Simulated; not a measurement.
# Simulated STM of W(110)-(2x1)-F, longbridge site

Wanted: filled- and empty-state images of W(110)-(2x1)-F, longbridge site.

Main program and level: unnamed code; plane-wave DFT, PBE-D3(BJ), built-in PAW, in the first sound run; inputs show where later runs differ.

**1. Set-up**

The cell holds 9 atoms: 8 W and 1 F. Cell: a = 5.473 Å, b = 2.737 Å, c = 25.282 Å, α = 90.0°, β = 90.0°, γ = 70.5°. Vacuum lies along c.

**2. Relaxation**

The structure is relaxed first, because levels and dipoles at a surface follow the positions of the outer atoms.

Input file input.yaml:

```yaml
crystal:
  lattice:
    - [5.4732805519, 0.0, 0.0]
    - [0.9122134253, 2.5801291957, 0.0]
    - [0.0, 0.0, 25.2818348288]
  atoms:
    - { symbol: W, position: [0.0, 0.0, 0.336209775] }
    - { symbol: W, position: [0.5, 0.0, 0.336209775] }
    - { symbol: W, position: [0.25, 0.5, 0.4245917079] }
    - { symbol: W, position: [0.75, 0.5, 0.4245917079] }
    - { symbol: W, position: [0.0, 0.0, 0.5129736408] }
    - { symbol: W, position: [0.5, 0.0, 0.5129736408] }
    - { symbol: W, position: [0.25, 0.5, 0.6013555736] }
    - { symbol: W, position: [0.75, 0.5, 0.6013555736] }
    - { symbol: F, position: [0.0, 0.0, 0.663790225] }
kpoints:
  mp_grid: { grid: [6, 11, 1] }
hamiltonian:
  xc: pbe
  dispersion: d3bj
scf:
  occupations: { method: fermi_dirac, width: 0.1 }
  convergence: { dr2_threshold: 1.0e-08 }
efield:
  axis: 3
  dipole_correction: true
  ramp_position: 0.97
  ramp_width: 0.06
relax:
  f_tol: 0.015
  max_steps: 90
  constraints: [{ sites: [0, 1, 2, 3] }]
output:
  write_potential: true
  write_density: true
  volumetric_format: npy
```

Started as:

```sh
dft run input.yaml --threads 4 --pin off --max-ram 6144MiB --backend cpu --events-out ev --progress --plain --runs-dir out
```

Numbers of over 12 decimals in the logs are rounded to 6 here.

Output:

```text
Engine: dft, x86_64-unknown-linux-gnu
Pseudopotentials: kind: paw
Pseudopotential: W, paw, valence charge 14, recommended cutoff 420 eV (normal), W.paw
Pseudopotential: F, paw, valence charge 7, recommended cutoff 420 eV (normal), F.paw
Functional definition: PBE
  parameter kappa = 0.804
  parameter beta = 0.066725
  exchange = pbe_x(kappa = kappa, mu = beta*pi^2/3)
  correlation = pbe_c(beta = beta)
Crystal: 9 atoms, lattice volume = 357.024 Å³
Basis set: ecut = 420 eV, 7033 PW (Γ), exchange–correlation on 80×40×360 points (8 copies of the dense FFT grid, shifted against one another)
Bands: 72, of which v1, the nominal top of the filled ones, is band 60 counted from 1 (59 counted from 0)
Symmetry: 2 space group operations
Space group: P2 (ITA 3), of the structure as read, at distance tolerance 7.1e-5 Å
k-points: 34 of 66
Non-local potential: W, projectors of the file, l = 0: 3, l = 1: 2, l = 2: 2, l = 3: 1
Non-local potential: F, projectors of the file, l = 0: 2, l = 1: 2, l = 2: 1
PAW form: soft (Blöchl's): semilocal exchange-correlation on the pseudo side does not see the compensation charge
PAW one-centre angular grid: W, 590 points (default); XC on 64 Gauss nodes
PAW one-centre angular grid: F, 110 points (default); XC on 64 Gauss nodes
Initial density: superposition of atomic densities (neutral atoms: chi_scale 0, normalization atom), corrected by the library's trained network
Initial wavefunctions: pseudopotential atomic-orbital guess
Functional: x = pbe(κ = 0.804, μ = 0.219515), c = pbe(β = 0.066725)
SCF iter   1: F=—  HF=-83885.781067 eV  |F-HF|=—  |Δ(HF+E_count)|=         —  Δρ=7.79e-3  dr2=2.29e0  ethr=1.77e-3  p=-0.025 e·Å  D=-1.27e-2 V/Å  ΔV_dip=0.32 eV  dr2_dipole=1.13e-3  V_vac-E_F(+/−)=5.34/5.02 eV  ⟨swp⟩=9.0  Hψ=11982  notcnv=0
efield: sawtooth ramp at fractional position 0.9700 (set: `efield.ramp_position`, or a place that a band, a saddle search or an elastic batch's reference lends), width 0.0600; the density the first Hamiltonian is built on has a dipole p = -0.025 e·Å; the dipole correction subtracts the counter field D = -1.27e-2 V/Å, which shifts the + side's vacuum level by +0.32 eV against the − side's; the planar-averaged density in the ramp window peaks in size at 2.4e-5 e/Å³
preconditioner: auto → LDOS  [metal: Δε(μ)=0.011 eV  Ē_g=5.087 eV  σ=0.100 eV  W_gap=0.03  n_scr=48 (ndim 8)  ℏωp=14.3 eV  f_vac=0.560  D(μ)=5.79/eV (n_scr^D=30)  β→1.0]
SCF iter   2: F=—  HF=-83885.695510 eV  |F-HF|=—  |Δ(HF+E_count)|=   8.56e-2  Δρ=3.67e-3  dr2=3.95e-1  ethr=1.77e-3  p=-0.014 e·Å  D=-6.88e-3 V/Å  ΔV_dip=0.17 eV  dr2_dipole=3.60e-3  V_vac-E_F(+/−)=5.08/4.91 eV  ⟨swp⟩=2.7  Hψ=3164  notcnv=0
SCF iter   3: F=—  HF=-83885.678093 eV  |F-HF|=—  |Δ(HF+E_count)|=   1.74e-2  Δρ=5.13e-4  dr2=1.88e-3  ethr=3.32e-4  p=-0.016 e·Å  D=-8.24e-3 V/Å  ΔV_dip=0.21 eV  dr2_dipole=1.14e-4  V_vac-E_F(+/−)=5.12/4.91 eV  ⟨swp⟩=2.1  Hψ=2841  notcnv=0
SCF iter   4: F=—  HF=-83885.679161 eV  |F-HF|=—  |Δ(HF+E_count)|=   1.07e-3  Δρ=2.35e-4  dr2=6.09e-4  ethr=1.58e-6  p=-0.014 e·Å  D=-7.21e-3 V/Å  ΔV_dip=0.18 eV  dr2_dipole=7.11e-6  V_vac-E_F(+/−)=5.09/4.91 eV  ⟨swp⟩=3.4  Hψ=5386  notcnv=0
SCF iter   5: F=—  HF=-83885.679226 eV  |F-HF|=—  |Δ(HF+E_count)|=   6.50e-5  Δρ=8.75e-5  dr2=5.43e-5  ethr=5.12e-7  p=-0.014 e·Å  D=-6.92e-3 V/Å  ΔV_dip=0.17 eV  dr2_dipole=2.17e-7  V_vac-E_F(+/−)=5.09/4.91 eV  ⟨swp⟩=2.0  Hψ=3318  notcnv=0
SCF iter   6: F=—  HF=-83885.679260 eV  |F-HF|=—  |Δ(HF+E_count)|=   3.37e-5  Δρ=4.07e-5  dr2=2.68e-5  ethr=4.56e-8  p=-0.013 e·Å  D=-6.73e-3 V/Å  ΔV_dip=0.17 eV  dr2_dipole=3.91e-7  V_vac-E_F(+/−)=5.08/4.91 eV  ⟨swp⟩=3.2  Hψ=4949  notcnv=0
SCF iter   7: F=—  HF=-83885.679261 eV  |F-HF|=—  |Δ(HF+E_count)|=   1.20e-6  Δρ=1.29e-5  dr2=1.43e-6  ethr=2.25e-8  p=-0.013 e·Å  D=-6.68e-3 V/Å  ΔV_dip=0.17 eV  dr2_dipole=8.71e-8  V_vac-E_F(+/−)=5.08/4.91 eV  ⟨swp⟩=2.0  Hψ=3278  notcnv=0
SCF iter   8: F=—  HF=-83885.678994 eV  |F-HF|=—  |Δ(HF+E_count)|=   2.67e-4  Δρ=4.80e-6  dr2=2.57e-7  ethr=1.20e-9  p=-0.013 e·Å  D=-6.67e-3 V/Å  ΔV_dip=0.17 eV  dr2_dipole=7.84e-10  V_vac-E_F(+/−)=5.08/4.91 eV  ⟨swp⟩=3.0  Hψ=4908  notcnv=0
SCF iter   9: F=-83885.678995 eV  HF=-83885.678995 eV  |F-HF|=5.65e-8  |Δ(HF+E_count)|=   2.44e-7  Δρ=1.37e-6  dr2=9.11e-9  ethr=8.40e-12  p=-0.013 e·Å  D=-6.66e-3 V/Å  ΔV_dip=0.17 eV  dr2_dipole=1.50e-10  V_vac-E_F(+/−)=5.08/4.91 eV  ⟨swp⟩=10.5  Hψ=21658  notcnv=0
SCF 1 converged in 9 iterations: F = -83885.678995 eV  dr2 = 9.11e-9
  greatest PAW one-centre occupation: 1.000 electrons in one spin orbital (limit 2), on the W atom at site 0 (counted from 0), in its partial waves of l = 0
relax step   1: F+E_penalty+E_count = -83885.67899474 eV  Δ(F+E_penalty+E_count) = +0.000e0 eV  max|allowed force component| = 9.662e-1 eV/Å  Δτ_max = 0.0000 Å  (9 SCF iters, accepted)
Initial density: handed on by an earlier stage of this run
Initial wavefunctions: those handed on with the density
iter 1 solved again at ethr=1.22e-3 eV; its pass at ethr=3.10e-3 eV (dr2=1.45e0 eV) is discarded
SCF iter   1: F=—  HF=-83885.736075 eV  |F-HF|=—  |Δ(HF+E_count)|=         —  Δρ=1.32e-2  dr2=1.52e0  ethr=1.22e-3  p=-0.013 e·Å  D=-6.66e-3 V/Å  ΔV_dip=0.17 eV  dr2_dipole=2.54e-1  V_vac-E_F(+/−)=5.14/4.98 eV  ⟨swp⟩=1.6  Hψ=10123  notcnv=0
efield: sawtooth ramp at fractional position 0.9700 (set: `efield.ramp_position`, or a place that a band, a saddle search or an elastic batch's reference lends), width 0.0600; the density the first Hamiltonian is built on has a dipole p = -0.013 e·Å; the dipole correction subtracts the counter field D = -6.66e-3 V/Å, which shifts the + side's vacuum level by +0.17 eV against the − side's; the planar-averaged density in the ramp window peaks in size at 3.9e-6 e/Å³
preconditioner: auto → LDOS  [metal: Δε(μ)=0.016 eV  Ē_g=5.194 eV  σ=0.100 eV  W_gap=0.04  n_scr=48 (ndim 8)  ℏωp=14.3 eV  f_vac=0.566  D(μ)=5.83/eV (n_scr^D=30)  β→1.0]
SCF iter   2: F=—  HF=-83885.718336 eV  |F-HF|=—  |Δ(HF+E_count)|=   1.77e-2  Δρ=7.27e-3  dr2=7.18e-1  ethr=1.22e-3  p=-0.008 e·Å  D=-4.30e-3 V/Å  ΔV_dip=0.11 eV  dr2_dipole=3.65e-2  V_vac-E_F(+/−)=5.02/4.91 eV  ⟨swp⟩=3.4  Hψ=4829  notcnv=0
SCF iter   3: F=—  HF=-83885.607213 eV  |F-HF|=—  |Δ(HF+E_count)|=   1.11e-1  Δρ=2.22e-3  dr2=3.52e-2  ethr=6.03e-4  p=-0.021 e·Å  D=-1.07e-2 V/Å  ΔV_dip=0.27 eV  dr2_dipole=2.80e-4  V_vac-E_F(+/−)=5.19/4.92 eV  ⟨swp⟩=3.2  Hψ=5034  notcnv=0
[...]
SCF iter   6: F=—  HF=-83885.799234 eV  |F-HF|=—  |Δ(HF+E_count)|=   1.54e-5  Δρ=4.93e-5  dr2=8.90e-6  ethr=2.87e-7  p=-0.018 e·Å  D=-8.90e-3 V/Å  ΔV_dip=0.22 eV  dr2_dipole=6.29e-9  V_vac-E_F(+/−)=5.14/4.91 eV  ⟨swp⟩=2.3  Hψ=3740  notcnv=0
SCF iter   7: F=—  HF=-83885.798963 eV  |F-HF|=—  |Δ(HF+E_count)|=   2.71e-4  Δρ=1.72e-5  dr2=1.36e-6  ethr=7.48e-9  p=-0.017 e·Å  D=-8.86e-3 V/Å  ΔV_dip=0.22 eV  dr2_dipole=1.85e-9  V_vac-E_F(+/−)=5.14/4.91 eV  ⟨swp⟩=2.8  Hψ=4790  notcnv=0
SCF iter   8: F=—  HF=-83885.798966 eV  |F-HF|=—  |Δ(HF+E_count)|=   3.62e-6  Δρ=4.37e-6  dr2=1.31e-7  ethr=1.14e-9  p=-0.017 e·Å  D=-8.83e-3 V/Å  ΔV_dip=0.22 eV  dr2_dipole=3.99e-9  V_vac-E_F(+/−)=5.14/4.91 eV  ⟨swp⟩=2.8  Hψ=4350  notcnv=0
SCF iter   9: F=-83885.798967 eV  HF=-83885.798967 eV  |F-HF|=8.84e-8  |Δ(HF+E_count)|=   4.90e-7  Δρ=1.23e-6  dr2=8.93e-9  ethr=8.40e-12  p=-0.017 e·Å  D=-8.83e-3 V/Å  ΔV_dip=0.22 eV  dr2_dipole=2.70e-9  V_vac-E_F(+/−)=5.14/4.91 eV  ⟨swp⟩=10.3  Hψ=21383  notcnv=0
SCF 3 converged in 9 iterations: F = -83885.798967 eV  dr2 = 8.93e-9
relax step   3: F+E_penalty+E_count = -83885.79896673 eV  Δ(F+E_penalty+E_count) = -1.200e-1 eV  max|allowed force component| = 2.295e-1 eV/Å  Δτ_max = 0.0967 Å  (9 SCF iters, accepted)
[...]
relax step   4: F+E_penalty+E_count = -83885.80570456 eV  Δ(F+E_penalty+E_count) = -6.738e-3 eV  max|allowed force component| = 1.378e-1 eV/Å  Δτ_max = 0.0182 Å  (8 SCF iters, accepted)
[...]
relax step   5: F+E_penalty+E_count = -83885.80774264 eV  Δ(F+E_penalty+E_count) = -2.038e-3 eV  max|allowed force component| = 2.151e-2 eV/Å  Δτ_max = 0.0125 Å  (8 SCF iters, accepted)
SCF iter   1: F=—  HF=-83885.808138 eV  |F-HF|=—  |Δ(HF+E_count)|=         —  Δρ=1.44e-4  dr2=2.01e-4  ethr=6.88e-6  p=-0.007 e·Å  D=-3.58e-3 V/Å  ΔV_dip=0.09 eV  dr2_dipole=4.04e-5  V_vac-E_F(+/−)=5.00/4.91 eV  ⟨swp⟩=2.0  Hψ=3326  notcnv=0
efield: sawtooth ramp at fractional position 0.9700 (set: `efield.ramp_position`, or a place that a band, a saddle search or an elastic batch's reference lends), width 0.0600; the density the first Hamiltonian is built on has a dipole p = -0.007 e·Å; the dipole correction subtracts the counter field D = -3.58e-3 V/Å, which shifts the + side's vacuum level by +0.09 eV against the − side's; the planar-averaged density in the ramp window peaks in size at 2.4e-6 e/Å³
preconditioner: auto → LDOS  [metal: Δε(μ)=0.025 eV  Ē_g=5.121 eV  σ=0.100 eV  W_gap=0.06  n_scr=48 (ndim 8)  ℏωp=14.3 eV  f_vac=0.560  D(μ)=5.81/eV (n_scr^D=30)  β→1.0]
SCF iter   2: F=—  HF=-83885.808124 eV  |F-HF|=—  |Δ(HF+E_count)|=   1.42e-5  Δρ=7.59e-5  dr2=6.10e-5  ethr=1.69e-7  p=-0.007 e·Å  D=-3.56e-3 V/Å  ΔV_dip=0.09 eV  dr2_dipole=1.26e-6  V_vac-E_F(+/−)=5.00/4.91 eV  ⟨swp⟩=3.0  Hψ=4225  notcnv=0
SCF iter   3: F=—  HF=-83885.808093 eV  |F-HF|=—  |Δ(HF+E_count)|=   3.04e-5  Δρ=2.46e-5  dr2=6.88e-6  ethr=5.13e-8  p=-0.007 e·Å  D=-3.49e-3 V/Å  ΔV_dip=0.09 eV  dr2_dipole=8.09e-8  V_vac-E_F(+/−)=5.00/4.91 eV  ⟨swp⟩=2.6  Hψ=4395  notcnv=0
SCF iter   4: F=—  HF=-83885.807815 eV  |F-HF|=—  |Δ(HF+E_count)|=   2.79e-4  Δρ=5.30e-6  dr2=1.88e-7  ethr=5.78e-9  p=-0.007 e·Å  D=-3.48e-3 V/Å  ΔV_dip=0.09 eV  dr2_dipole=1.91e-8  V_vac-E_F(+/−)=5.00/4.91 eV  ⟨swp⟩=3.0  Hψ=4476  notcnv=0
SCF iter   5: F=—  HF=-83885.807815 eV  |F-HF|=—  |Δ(HF+E_count)|=   1.85e-7  Δρ=1.92e-6  dr2=2.29e-8  ethr=1.58e-10  p=-0.007 e·Å  D=-3.47e-3 V/Å  ΔV_dip=0.09 eV  dr2_dipole=4.01e-10  V_vac-E_F(+/−)=5.00/4.91 eV  ⟨swp⟩=2.6  Hψ=4467  notcnv=0
SCF iter   6: F=-83885.807815 eV  HF=-83885.807815 eV  |F-HF|=3.95e-8  |Δ(HF+E_count)|=   7.49e-8  Δρ=8.32e-7  dr2=3.77e-9  ethr=8.40e-12  p=-0.007 e·Å  D=-3.47e-3 V/Å  ΔV_dip=0.09 eV  dr2_dipole=7.43e-13  V_vac-E_F(+/−)=5.00/4.91 eV  ⟨swp⟩=11.5  Hψ=18551  notcnv=0
SCF 6 converged in 6 iterations: F = -83885.807815 eV  dr2 = 3.77e-9
relax step   6: F+E_penalty+E_count = -83885.80781490 eV  Δ(F+E_penalty+E_count) = -7.226e-5 eV  max|allowed force component| = 5.765e-3 eV/Å  Δτ_max = 0.0025 Å  (6 SCF iters, accepted)
NSCF: frozen V_eff on 34 k-points
the band table was solved once a step of the walk had ended and its energy, with any forces and stress, was formed, with the checks that follow a solve (11499 applications of the Hamiltonian). They found nothing against the state; the energy, forces and stress were not computed again (output.eigenvalues in the input reference)
WARN: The input density's exchange-correlation potential varies sharply where the density is thin. Do not read a vacuum level from v_tot or v_xc, or from such a field of the output density. On a cell that repeats whose density bears no net charge and no dipole along the vacuum's axis use v_es (v_loc + v_h of the components); under efield.dipole_correction with no amplitude use v_es + v_field, which holds any external [...]
SCF converged after 6 iterations
Free energy (F): -83885.807815 eV
Harris-Foulkes:  -83885.807815 eV  (|F-HF|=3.95e-8)
Internal energy: -83885.614400 eV  (E = F + TS)
E sigma→0 (E₀):  -83885.711107 eV
Entropy (-TS):   -0.193415 eV (-21.491 meV/atom)
Fermi energy:    5.212806 eV
Dipole field:    D = -0.003468 V/Å  (p = -0.006843 e·Å, saw-weighted, corrected)
Work function:   Φ+ = 5.0022 eV   Φ− = 4.9145 eV
Levels:          The Fermi level and band energies are counted from a zero that moves with the ramp; work functions are not
--- Per-component energies (eV) ---
  E_band       = -2643.989051
  E_kinetic    = 3795.937643
  E_local      = -156944.930258  (includes V_loc(G=0)·N_el)
  E_nonlocal   = 83.023768
  E_hartree    = 76745.493232
  E_xc         = -2208.198013
  E_vxc        = -2003.226031  (∫ρ·V_xc dr)
  E_paw        = -68700.463092  (= ΣΔE_a)
  E_vpaw       = -1065.567968  (= ΣTr[D̂ρ^β])
  E_aug_tail   = 0.001534  (compensation charges beyond the density's cutoff)
  E_efield     = 0.000012  (sawtooth field / dipole correction)
  E_vefield    = -0.209271  (∫n·V_field dr)
  E_ewald      = 63347.635068
  E_disp       = -4.114294  (pairwise vdW)
  E_smearing   = -0.193415  (= −TS)
  E_closure    = 0.000000  (closes the sum)
  Σ components = -83885.807815   (vs F -83885.807815, Δ=0.00e0)
--- Forces (eV/Å), atoms counted from 1 ---
  atom   1  W      0.00000000     0.00000000     0.48238718
  atom   2  W      0.00000000     0.00000000     0.53263637
  atom   3  W     -0.09405245     0.00292946    -0.50676436
  atom   4  W      0.09405245    -0.00292946    -0.50676436
  atom   5  W      0.00000000     0.00000000    -0.00571504
  atom   6  W      0.00000000     0.00000000     0.00353716
  atom   7  W      0.00409073    -0.00576489     0.00013417
  atom   8  W     -0.00409073     0.00576489     0.00013417
  atom   9  F      0.00000000     0.00000000     0.00042840
  max |Σ_I F_I| component: 1.37e-5 eV/Å
--- Band table (eV; the first three rows and the last of 34) ---
  k-point 0: bands = [... 56 lower, 3.9745, 4.4673, 5.0011, 5.7770, 5.9747, 6.0363, 6.6581, 6.9341, ... 8 higher]
  k-point 1: bands = [... 56 lower, 4.0885, 4.4548, 4.8464, 5.1426, 5.3148, 6.0853, 6.3005, 6.4086, ... 8 higher]
  k-point 2: bands = [... 56 lower, 3.7498, 4.1095, 4.1897, 4.8398, 5.2526, 5.5572, 5.6559, 6.3107, ... 8 higher]
  k-point 33: bands = [... 56 lower, 4.4195, 4.4646, 4.8830, 4.9425, 5.2130, 5.5835, 5.6725, 6.3719, ... 8 higher]
--- Relaxed structure (6 steps of the walk, 5 accepted, 0 SCFs on fresh bases) ---
  F+E_penalty+E_count = -83885.80781490 eV   max|allowed force component| = 5.765e-3 eV/Å
  atoms:
    - { symbol: W, position: [0.0, 0.0, 0.336209775] }
    - { symbol: W, position: [0.5, 0.0, 0.336209775] }
    - { symbol: W, position: [0.250000, 0.500000, 0.4245917079] }
    - { symbol: W, position: [0.750000, 0.500000, 0.4245917079] }
    - { symbol: W, position: [0.0, 0.0, 0.514018] }
    - { symbol: W, position: [0.5, 0.0, 0.512664] }
    - { symbol: W, position: [0.263054, 0.521008, 0.600200] }
    - { symbol: W, position: [0.736946, 0.478992, 0.600200] }
    - { symbol: F, position: [0.0, 0.0, 0.661664] }
```

Run time: 58 s. Hardware: 4 threads of Intel Xeon 6975P-C (Granite Rapids), shared host; peak memory 1.3 GiB; 3.8 min of CPU time.

This run has no spin polarisation although its electron count is odd.

Relaxation path:

```tsv
step	energy less that of the first step (eV)	largest force component (eV/Å)
1	0.0000	0.9662
2	0.0797	1.7031
3	-0.1200	0.2295
4	-0.1267	0.1378
5	-0.1287	0.0215
6	-0.1288	0.0058
```

Relaxation step 2 was tried and not accepted.

Forces are held to the 2 operations that the run works with; a distortion that breaks them can't arise in this run.

The atoms that moved most (Å):

```tsv
atom	dx	dy	dz	length
W7	0.091	0.054	-0.029	0.110
W8	-0.091	-0.054	-0.029	0.110
F9	0.000	0.000	-0.054	0.054
W5	0.000	0.000	0.026	0.026
W6	0.000	0.000	-0.008	0.008
```

This step gave:

```yaml
energy_at_zero_smearing: -83885.7111 eV
work_function_upper_face: 5.002 eV
work_function_lower_face: 4.915 eV
dipole_along_the_normal: -0.006843 e·Å
step_between_the_vacuum_levels: 0.08769 eV
```

The relaxation took 6 steps and lowered the energy by 0.13 eV; the largest force on the free atoms ends at 0.0058 eV/Å.

The work function of the upper face is 5.00 eV.

[end of part 1 of 3]

[Logs are printed without paths, hosts, clocks, repeated set-up lines and the standing remarks that a program may print on its own settings, such as how far it seeks lower states.]

[Hosts, paths, dates, database ids (printed as entryN), source tags and the programs' standing remarks are cut or masked in the printed files.]
